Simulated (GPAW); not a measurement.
LiBr (honeycomb monolayer), treated twice.

The cell holds 2 atoms: 1 Li and 1 Br. Its edges and angles: a = 4.156 Å, b = 4.156 Å, c = 11.400 Å, α = 90.0°, β = 90.0°, γ = 120.0°. Vacuum lies along c.

```xyz
2
Lattice="4.1555 0.0000 0.0000 -2.0778 3.5988 0.0000 0.0000 0.0000 11.4000" Properties=species:S:1:pos:R:3
Li    0.0000    2.3992    5.6829
Br    2.0778    1.1996    5.7172
```

The structure was relaxed with LDA. The runs that relaxed it are not among those shown.

The first (GPAW, one-shot HSE06 on LDA, PAW, 9×9×1 mesh, static) moved the gap on the mesh from 5.25 eV to 6.49 eV.

Q: What gap does the second give (GPAW, G0W0 on LDA, extrapolated in the cutoff, PAW, 9×9×1 mesh, screening to 100 eV, full frequency, Hilbert transform)?

9.35 eV, that is +2.86 eV from the first. The hybrid holds a fixed share of exchange, while G0W0 computes the screening of this system.

These stock PAW sets were not made for GW; the filled d or f shell of Br lies in the frozen core, which bears on start and correction.

In the G0W0, extrapolated in the cutoff run levels were corrected at 2 k points alone, so a gap called «on the mesh» is the least over those, and an edge elsewhere would be missed.

Measured cost of this study's runs, whether or not they are used above (GPAW, LiBr, 2 atoms, k-mesh 9×9×1, cutoff 600 eV), all on 4 MPI ranks of Arm Neoverse V1, shared host:

| run | level | bands | screening cutoff | frequencies | wall time |
| --- | --- | --- | --- | --- | --- |
| SCF | LDA | – | – | – | 5.7 s |
| states at fixed density | LDA | 397 | – | – | 8 min |
| hybrid levels | HSE06 on LDA | – | – | – | 4 s |
| G0W0 | LDA | – | 100 eV | full frequency | 20 min |

Each time is that of one step. Some steps read the files of earlier runs, which need not all be listed here.

[Paths, hosts, dates, memory and timing lines, banners, echoed tables and standing remarks are left out of the program output.]

[Logs are printed without paths, hosts, clocks, repeated set-up lines and the standing remarks that a program may print on its own settings, such as how far it seeks lower states.]

[Runs of the session that timed out or met a known fault of the program may be left out.]

[Hosts, paths, dates, database ids (printed as entryN), source tags and the programs' standing remarks are cut or masked in the printed files.]
